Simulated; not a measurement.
# λ, α²F and ρ(T) of Tb (P6_3/mmc), part 2 of 3

How good a conductor is Tb (P6_3/mmc) when only phonons scatter, and how much computing does the answer need?

DFT PBE, scalar-relativistic, plane waves, norm-conserving pseudopotentials, 4f of the trivalent lanthanide in the core.

So far. Step 2 (Relaxing cell and atoms): The largest force is now zero by symmetry and the largest stress component 0.011 GPa. Step 3 (Tight relaxation): The largest force is now zero by symmetry and the largest stress component 0.0020 GPa, small enough for phonons. The relaxed cell has a = 3.626, c = 5.651 Å (conventional setting).

## 4. Phonons by linear response: q 2×2×2, k 6×6×4

Before any scattering is computed, the phonons show whether the structure is a minimum.

input.yaml reads:

```yaml
crystal:
  lattice:
    - [3.6264474661, 0.0, 0.0]
    - [-1.8132237331, 3.1405956311, 0.0]
    - [0.0, 0.0, 5.6505583481]
  atoms:
    - { symbol: Tb, position: [0.3333333333, 0.6666666667, 0.25] }
    - { symbol: Tb, position: [0.6666666667, 0.3333333333, 0.75] }
kpoints:
  mp_grid: { grid: [6, 6, 4] }
hamiltonian:
  xc: pbe
  pseudopotentials:
    kind: nc
    paw: { Tb: "pseudopotentials/pbe/nc/lanthanide_3plus/Tb.nc.paw" }
scf:
  occupations: { method: methfessel_paxton, width: 0.2 }
output:
  eigenvalues: true
phonons:
  method: dfpt
  qmesh: [2, 2, 2]
  temperatures: { t_max: 1000, t_step: 50 }
  qpath:
    path:
      - [[0.0, 0.0, 0.0], [0.5, 0.0, 0.0], [0.33333333, 0.33333333, 0.0], [0.0, 0.0, 0.0], [0.0, 0.0, 0.5], [0.5, 0.0, 0.5], [0.33333333, 0.33333333, 0.5], [0.0, 0.0, 0.5]]
      - [[0.5, 0.0, 0.5], [0.5, 0.0, 0.0]]
      - [[0.33333333, 0.33333333, 0.5], [0.33333333, 0.33333333, 0.0]]
    npoints: 10
```

On the command line:

```
$ dft run input.yaml --threads 4 --pin off --max-ram 10240MiB --backend cpu --events-out ev --progress --plain --runs-dir out
```

Numbers of over 12 decimals in the logs are rounded to 6 here.

What it wrote:

```text
[...]
Crystal: 2 atoms, lattice volume = 64.355 Å³
Basis set: ecut = 680.284656 eV, 2623 PW (Γ), exchange–correlation on 64×64×100 points (8 copies of the dense FFT grid, shifted against one another)
Bands: 15, of which v1, the nominal top of the filled ones, is band 11 counted from 1 (10 counted from 0)
Symmetry: 24 space group operations
k-points: 21 of 144
[...]
SCF iter   1: F=—  HF=-2320.909192 eV  |F-HF|=—  |Δ(HF+E_count)|=         —  Δρ=1.12e-2  dr2=1.20e-1  ethr=3.10e-3  ⟨swp⟩=5.0  Hψ=1425  notcnv=0
[...]
SCF iter   8: F=-2320.882662 eV  HF=-2320.882662 eV  |F-HF|=1.82e-12  |Δ(HF+E_count)|=  5.09e-11  S|Δr|=    0.00e0  Δρ=8.27e-8  dr2=4.00e-12  ethr=1.00e-12  ⟨swp⟩=7.5  Hψ=1780  notcnv=0
SCF 1 converged in 8 iterations: F = -2320.882662 eV  dr2 = 4.00e-12
NSCF: frozen V_eff on 21 k-points
[...]
DFPT response loops at q = (0, 0, 0) (fractional): preconditioner auto → Kerker (q_TF=auto, 2.281 Å⁻¹) (partly filled bands, converged f_vac=0.000); β = 1.00, the filter's whole step (`scf.mixing.beta` (0.50) is not read by the response loops under this deck's `scf.mixing.preconditioner`; to damp them name `kerker` or `kerker_dos`, under which they read `scf.mixing.beta`, and type it under 1.00, their step now; both keys bind the ground state too); Broyden in place of MSR1
[...]
SCF converged after 8 iterations
Stability not checked: this state was not tested for a lower state beside it, because cold or Methfessel-Paxton smearing, or corrected tetrahedra, fill the levels in a way that the test cannot read (fill_not_monotonic; see scf.lower_state_search)
Free energy (F): -2320.882662 eV
[...]
Internal energy: -2320.868626 eV  (E = F + TS)
E sigma→0 (E₀):  -2320.879153 eV
Entropy (-TS):   -0.014037 eV (-7.018 meV/atom)
Fermi energy:    10.341849 eV
[...]
--- Band table (eV; the first three rows and the last of 21) ---
  k-point 0: bands = [... 7 lower, -11.9196, 5.3806, 8.1782, 11.7213, 12.0260, 12.0260, 12.4382, 12.7375]
  k-point 1: bands = [... 7 lower, -11.9873, 5.8343, 7.9503, 11.2442, 11.8479, 11.8479, 12.0231, 12.3834]
  k-point 2: bands = [... 7 lower, -12.0299, 6.9613, 6.9613, 11.2821, 11.2821, 11.9220, 11.9220, 11.9220]
  k-point 20: bands = [... 7 lower, -12.0518, 9.7229, 9.7229, 9.9184, 9.9184, 10.8908, 10.8908, 13.2028]
--- Phonons (Γ-DFPT): 2 representative perturbations + reference (Σ response iterations 5) ---
  ASR residual: 2.986e-5 → 0.000e0 eV/Å²; symmetrization residual: 1.461e-10 eV/Å²
  ASR residual per site (eV/Å²): 2.99e-5 2.99e-5
  Γ frequencies (cm⁻¹): 0.00 0.00 0.00 56.13 56.13 107.15
--- Phonons (arbitrary-q DFPT): 4 irreducible q on the 2×2×2 mesh ---
  q = [0.0000, 0.0000, 0.0000] (star 1, of the zone-centre solve; hermiticity 4.36e-11, symmetrization 2.18e-11): -0.00 -0.00 -0.00 56.13 56.13 107.15
  q = [0.0000, 0.0000, -0.5000] (star 1, 2 solved perturbations in 60 linear systems a pass and spin channel, the states on 39 of 144 k-point pairs; hermiticity 4.22e-9, symmetrization 2.11e-9, the responses' own estimated error 2.4e-4 eV/Å²): 45.20 45.20 45.20 45.20 81.27 81.27
  q = [0.0000, -0.5000, 0.0000] (star 3, 3 solved perturbations on 39 of 144 k-point pairs; hermiticity 1.53e-6, symmetrization 3.65e-6, the responses' own estimated error 2.5e-4 eV/Å²): 54.95 63.87 74.33 94.05 99.49 102.35
[...]
sum rule: each row above includes the acoustic sum rule's correction from the zone centre's row sums; it moved no ω² by more than (0.23 cm⁻¹)²
  mesh force constants: q→R imaginary residual 1.05e-17; ASR residual 2.986e-5 → 0.000e0 eV/Å²; symmetrization residual 3.109e-15 eV/Å²
  interpolated dispersion: 93 rows × 6 modes
  density of states and harmonic sums: on the 20×20×12 q-mesh, interpolated from the force constants of a 2×2×2 supercell (no non-analytic term)
  largest difference from the sums on the solved wave vectors: F 9.78e-2 eV, S 1.30e-4 and C_V 3.23e-5 eV/K
  zero-point energy: 0.026745 eV/cell   skipped modes (ω ≤ 0): 3   left out of the sums: 1.04e-4 of the cell's modes: C_V's classical limit lies that fraction below 3 k_B per atom; for a crystal, a wire or a layer, F and S can be off by more, and a phonons.interpolated_qmesh denser along its periods is the remedy for the sampling
```

Wall time 18 s (4 threads of Arm Neoverse V1, shared host); peak memory 0.53 GiB; 68 s of CPU time.

Numbers from this step:

```yaml
zero_point_energy: 0.02674 eV/cell
share_of_imaginary_modes_in_the_plain_interpolation_between_solved_wavevectors: 0
highest_frequency_solved_or_plainly_interpolated: 107.2 cm⁻¹
debye_temperature_second_moment: 138 K
```

Solved on the 2×2×2 mesh alone; all other wavevectors are interpolated. Phonon branches along the path, in cm⁻¹:

```
    point  branch 1  branch 2  branch 3  branch 4  branch 5  branch 6
        Γ         0         0         0        56        56       107
  halfway        39        41        50        79        81       107
        M        55        64        74        94       100       102
  halfway        65        71        80        91        98        98
        K        78        86        86        86        86        94
  halfway        47        48        56        84        84       106
        Γ         0         0         0        56        56       107
  halfway        26        26        46        54        54       101
        A        45        45        45        45        81        81
  halfway        57        57        58        58        85        85
        L        60        60        68        68        93        93
  halfway        57        57        74        74        93        93
        H        55        55        79        79        92        92
  halfway        56        56        63        63        86        86
        A        45        45        45        45        81        81
jump to L        60        60        68        68        93        93
  halfway        56        59        70        89        94        98
        M        55        64        74        94       100       102
jump to H        55        55        79        79        92        92
  halfway        69        69        77        88        92        92
        K        78        86        86        86        86        94
```

The phonon branches as a text plot (rows in cm⁻¹):

```
    105 |*******         *******
    100 |       ***     *       *                          **
     96 |      *** *****         *                       ****
     92 |     **  *** ***               **********      ***  ****
     87 |    **     ***           *    *          **          * *
     83 |    *     *  *  *         ****             **** *   *  *
     78 |         * ****  *                   ***            ****
     74 |   *   ** ** ***         *         **   *      *  **
     69 |  *   *  **   *   *             ***      *       *
     65 |     * **      *   *           *          *    **  * *
     60 | *  * *  *          *   *     *****        *   **** *
     56 |*    * **       *   ****     *     **********  *****
     51 |      *                 *   *               **
     47 |    **          **     * ***                 **
     42 |   **                    *
     38 |                 *
     34 |   *              *     *
     29 |  *               *
     25 |  *                *   *
     20 | *                 *  *
     16 | *
     11 |*                   * *
      7 |*
      2 |                     *
         Γ      M    K        Γ   A       L    H       A|L M|H  K
```

Lowest modes at the softest wavevector of the mesh. Modes at q = (0.000, 0.000, 0.500):

```
mode  frequency (cm⁻¹)
   1              45.2
   2              45.2
   3              45.2
   4              45.2
   5              81.3
   6              81.3
```

Displacements in mode 4 (45.2 cm⁻¹), the largest set to 1, in the home cell (x, y, z of the real part, then of the imaginary part):
```
Tb1  0.00 -0.38  0.00  0.00  0.05  0.00
Tb2 -0.19 -1.00  0.00  0.04 -0.03  0.00
```

Displacements in mode 5 (81.3 cm⁻¹), the largest set to 1, in the home cell (x, y, z of the real part, then of the imaginary part):
```
Tb1  0.00  0.00  0.39  0.00  0.00 -0.20
Tb2  0.00  0.00 -1.00  0.00  0.00 -0.08
```

Among the solved wavevectors the lowest mode, translations apart, is 45.2 cm⁻¹, so these are real on this k mesh.

## 5. Electron–phonon run: q 2×2×2, k 6×6×4, scattering 8×8×8

The cheapest meshes give a first estimate and the cost of a run.

Edit input.yaml of step 4 so:

```diff
@@ -29 +29,6 @@
     npoints: 10
+  electrical_resistivity:
+    mesh: [8, 8, 8]
+    temperatures: [20.0, 50.0, 80.0, 100.0, 150.0, 200.0, 273.0, 300.0, 400.0, 500.0, 600.0, 800.0]
+  superconductivity: { mesh: [8, 8, 8], eliashberg_equations: false }
+  electron_occupations: "off"
```

What it wrote:

```text
[...]
Crystal: 2 atoms, lattice volume = 64.355 Å³
Basis set: ecut = 680.284656 eV, 2623 PW (Γ), exchange–correlation on 64×64×100 points (8 copies of the dense FFT grid, shifted against one another)
Bands: 15, of which v1, the nominal top of the filled ones, is band 11 counted from 1 (10 counted from 0)
Symmetry: 24 space group operations
k-points: 21 of 144
[...]
SCF iter   1: F=—  HF=-2320.909192 eV  |F-HF|=—  |Δ(HF+E_count)|=         —  Δρ=1.12e-2  dr2=1.20e-1  ethr=3.10e-3  ⟨swp⟩=5.0  Hψ=1425  notcnv=0
[...]
SCF iter   8: F=-2320.882662 eV  HF=-2320.882662 eV  |F-HF|=1.82e-12  |Δ(HF+E_count)|=  5.09e-11  S|Δr|=    0.00e0  Δρ=8.27e-8  dr2=4.00e-12  ethr=1.00e-12  ⟨swp⟩=7.5  Hψ=1780  notcnv=0
SCF 1 converged in 8 iterations: F = -2320.882662 eV  dr2 = 4.00e-12
[...]
SCF iter   1: F=—  HF=-2320.909192 eV  |F-HF|=—  |Δ(HF+E_count)|=         —  Δρ=1.12e-2  dr2=1.20e-1  ethr=3.10e-3  ⟨swp⟩=5.0  Hψ=1425  notcnv=0
[...]
SCF iter   8: F=-2320.882662 eV  HF=-2320.882662 eV  |F-HF|=9.09e-13  |Δ(HF+E_count)|=  5.28e-11  S|Δr|=    0.00e0  Δρ=8.25e-8  dr2=4.02e-12  ethr=1.00e-12  ⟨swp⟩=3.0  Hψ=827  notcnv=0
SCF 2 converged in 8 iterations: F = -2320.882662 eV  dr2 = 4.02e-12
[...]
SCF converged after 8 iterations
[...]
Free energy (F): -2320.882662 eV
[...]
Internal energy: -2320.868626 eV  (E = F + TS)
E sigma→0 (E₀):  -2320.879153 eV
Entropy (-TS):   -0.014037 eV (-7.018 meV/atom)
Fermi energy:    10.341849 eV
[...]
--- Band table (eV; the first three rows and the last of 21) ---
  k-point 0: bands = [... 7 lower, -11.9196, 5.3806, 8.1782, 11.7213, 12.0260, 12.0260, 12.4382, 12.7375]
  k-point 1: bands = [... 7 lower, -11.9873, 5.8343, 7.9503, 11.2442, 11.8479, 11.8479, 12.0231, 12.3834]
  k-point 2: bands = [... 7 lower, -12.0299, 6.9613, 6.9613, 11.2821, 11.2821, 11.9220, 11.9220, 11.9220]
  k-point 20: bands = [... 7 lower, -12.0518, 9.7229, 9.7229, 9.9184, 9.9184, 10.8908, 10.8908, 13.2028]
[...]
ASR residual: 3.443e-5 → 0.000e0 eV/Å²; symmetrization residual: 1.461e-10 eV/Å²
  ASR residual per site (eV/Å²): 3.44e-5 3.44e-5
  Γ frequencies (cm⁻¹): 0.00 0.00 0.00 56.13 56.13 107.15
--- Phonons (arbitrary-q DFPT): 4 irreducible q on the 2×2×2 mesh ---
[...]
interpolated dispersion: 93 rows × 6 modes
[...]
--- Electrical resistivity: potentials and phonons of a 2×2×2 supercell ---
  scattering by harmonic phonons alone, with no dipole-dipole term; scattering by other electrons, impurities, surfaces and spin disorder is left out, and so is spin–orbit coupling
  the resistivity is that of a variational response, whose dependence on the energy is improved iteratively
  at the Fermi level of each mesh (of a tensor a third of its trace):
           mesh   spin    states/(eV spin)  plasma energy (eV)         λ      λ_tr    ħω_log (meV)
          8×8×8                     1.8994              4.3240    0.8442    0.8835           7.906
          4×4×4                     2.0408              4.3262    0.8766    0.9868           8.410
  resistivity on the deck's mesh, µΩ·cm:
     T (K)       trace/3  mesh converged            xx            yy            zz    lowest order   relaxation time
     20.00     6.0288e-1              no     7.0253e-1     7.0253e-1     4.0357e-1       8.8898e-1         6.2163e-1
     50.00      6.9121e0              no      8.0362e0      8.0362e0      4.6641e0        7.3888e0          6.8232e0
     80.00      1.3886e1              no      1.6150e1      1.6150e1      9.3595e0        1.4300e1          1.3647e1
    100.00      1.8284e1              no      2.1276e1      2.1276e1      1.2299e1        1.8737e1          1.7955e1
    150.00      2.8876e1              no      3.3674e1      3.3674e1      1.9280e1        2.9538e1          2.8338e1
    200.00      3.9273e1              no      4.5917e1      4.5917e1      2.5986e1        4.0207e1          3.8523e1
    273.00      5.4445e1              no      6.3891e1      6.3891e1      3.5554e1        5.5856e1          5.3373e1
    300.00      6.0090e1              no      7.0605e1      7.0605e1      3.9059e1        6.1701e1          5.8891e1
    400.00      8.1216e1              no      9.5827e1      9.5827e1      5.1994e1        8.3696e1          7.9529e1
    500.00      1.0269e2              no      1.2156e2      1.2156e2      6.4952e1        1.0624e2          1.0048e2
    600.00      1.2444e2              no      1.4765e2      1.4765e2      7.8017e1        1.2928e2          1.2166e2
    800.00      1.6820e2              no      1.9998e2      1.9998e2      1.0464e2        1.7637e2          1.6417e2
  mean free path at 20 K (of a tensor a third of its trace): 227 nm by what each carries, 172 by the Fermi surface alone
  Hall coefficient in a weak field at 20 K (a third of the trace): -1.533e-10 m³/C (how far it moves between the two finest meshes is not known); by each state's relaxation time: -1.611e-10 m³/C; by a constant relaxation time: -1.091e-10 m³/C
[...]
the resistivity times a path that all electrons share, by the Fermi surface of the deck's mesh alone (a third of the trace): 1.046e-15 Ω·m²
  not converged in the mesh (λ; λ_tr; the resistivity at 20 K by 70.08 %; the resistivity at 50 K by 99.37 %; the resistivity at 80 K by 103.18 %; the resistivity at 100 K by 103.90 %; the resistivity at 150 K by 104.11 %; the resistivity at 200 K by 103.13 %; the resistivity at 273 K by 100.50 %; the resistivity at 300 K by 99.32 %; the resistivity at 400 K by 94.70 %; the resistivity at 500 K by 90.09 %; the resist [...]
  vibrations of 8 cells: unjudged by the run; compare a larger repeat
  the changes of the potential over all sites missed a rigid shift's by 0.00 % (the site terms' by 0.00 %)
  between the force constants' wavevectors the phonons are obtained by Fourier interpolation alone: phonons.electron_occupations is off
--- Superconductivity: potentials and phonons of a 2×2×2 supercell ---
  pairing by harmonic phonons, in the closed forms alone; spin fluctuations are left out, and so is spin–orbit coupling
           mesh         λ    ħω_log (meV)  μ* declared at (meV)
          8×8×8    0.8442           7.906                8.592
          4×4×4    0.8766           8.410                8.972
  λ by the species' shares of the modes' patterns: Tb 0.8442
  transition temperature on the deck's mesh (K), isotropic and anisotropic, restricted to the Fermi surface (FSR) and over the full bandwidth (FBW), and the last with the density of states resolved in a narrower window:
        μ*   McMillan   Allen–Dynes      iso. FSR      iso. FBW    aniso. FSR    aniso. FBW  narrow window
      0.08      5.373         5.641             -             -             -             -              -
      0.10      4.780         4.997             -             -             -             -              -
      0.12      4.207         4.382             -             -             -             -              -
      0.13      3.929         4.086             -             -             -             -              -
      0.14      3.657         3.798             -             -             -             -              -
      0.16      3.134         3.246             -             -             -             -              -
      0.20      2.185         2.253             -             -             -             -              -
  not judged without the Eliashberg equations: between neighbouring meshes, the two finest first, λ moves by 3.84 %
  vibrations of 8 cells: unjudged by the run; compare a larger repeat
[...]
```

The job ended after 54 s (4 threads; peak memory 0.98 GiB).

Numbers from this step:

* resistivity at 300 K: 60.09 μΩ cm, mean of the axes
* coupling constant λ: 0.8442
* density of states at the Fermi level: 1.899 states/eV a spin and cell
* log mean phonon energy ħω_log: 7.906 meV
* transport coupling constant λ_tr: 0.8848, 0.8848, 0.8808 (xx, yy, zz)
* Drude plasma energy: 3.903, 3.903, 5.062 eV (xx, yy, zz)
* resistivity times mean free path: 12.36, 12.36, 6.65 × 10⁻¹⁶ Ω m² (xx, yy, zz)
* second-moment phonon energy ħω₂: 8.592 meV
* coupling λ by branch: 0.205, 0.173, 0.146, 0.129, 0.102, 0.0886 (branches by rank of frequency)

Eliashberg function α²F against phonon energy; read off at these points:

```
phonon energy (meV)      α²F   α²F tr
               0.50        0        0
               1.00   1.1e-4   1.0e-4
               1.50   6.9e-4   2.9e-4
               2.00  0.00225  0.00113
               2.50  0.00813  0.00407
               3.00   0.0184  0.00973
               3.50   0.0330   0.0188
               4.00   0.0484   0.0310
               4.50   0.0691   0.0498
               5.00    0.101   0.0803
               5.50    0.150    0.129
               6.00    0.225    0.214
               6.50    0.398    0.417
               6.91    0.944     1.03
               7.00    0.947     1.02
               7.50    0.555    0.593
               8.00    0.410    0.434
               8.36    0.557    0.601
               8.50    0.543    0.587
               9.00    0.514    0.576
               9.50    0.415    0.457
              10.00    0.321    0.323
              10.50    0.324    0.339
              11.00    0.538    0.612
              11.27    0.680    0.822
              11.50    0.598    0.695
              12.00    0.377    0.415
              12.50    0.276    0.341
              13.00    0.152    0.191
```

Resistivity, by row:

```
T (K)  ρ_xx (μΩ cm)    ρ_yy    ρ_zz  ρ by Ziman's lowest order, mean  ρ by relaxation times, mean  within 2 % of the coarser mesh
   20        0.7025  0.7025  0.4036                            0.889                       0.6216                              no
   50         8.036   8.036   4.664                            7.389                        6.823                              no
   80         16.15   16.15   9.359                             14.3                        13.65                              no
  100         21.28   21.28    12.3                            18.74                        17.96                              no
  150         33.67   33.67   19.28                            29.54                        28.34                              no
  200         45.92   45.92   25.99                            40.21                        38.52                              no
  273         63.89   63.89   35.55                            55.86                        53.37                              no
  300          70.6    70.6   39.06                             61.7                        58.89                              no
  400         95.83   95.83   51.99                             83.7                        79.53                              no
  500         121.6   121.6   64.95                            106.2                        100.5                              no
  600         147.6   147.6   78.02                            129.3                        121.7                              no
  800           200     200   104.6                            176.4                        164.2                              no
```

By its own test the run is not converged in the mesh. λ = 0.844 and 60.1 μΩ cm at 300 K. The run's own test puts 99 % between its two finest meshes on the component of the resistivity at 300 K that moves most, so it is not converged.

(Continued in part 3 of 3.)

[Logs are printed without paths, hosts, clocks, repeated set-up lines and the standing remarks that a program may print on its own settings, such as how far it seeks lower states.]

[Hosts, paths, dates, database ids (printed as entryN), source tags and the programs' standing remarks are cut or masked in the printed files.]
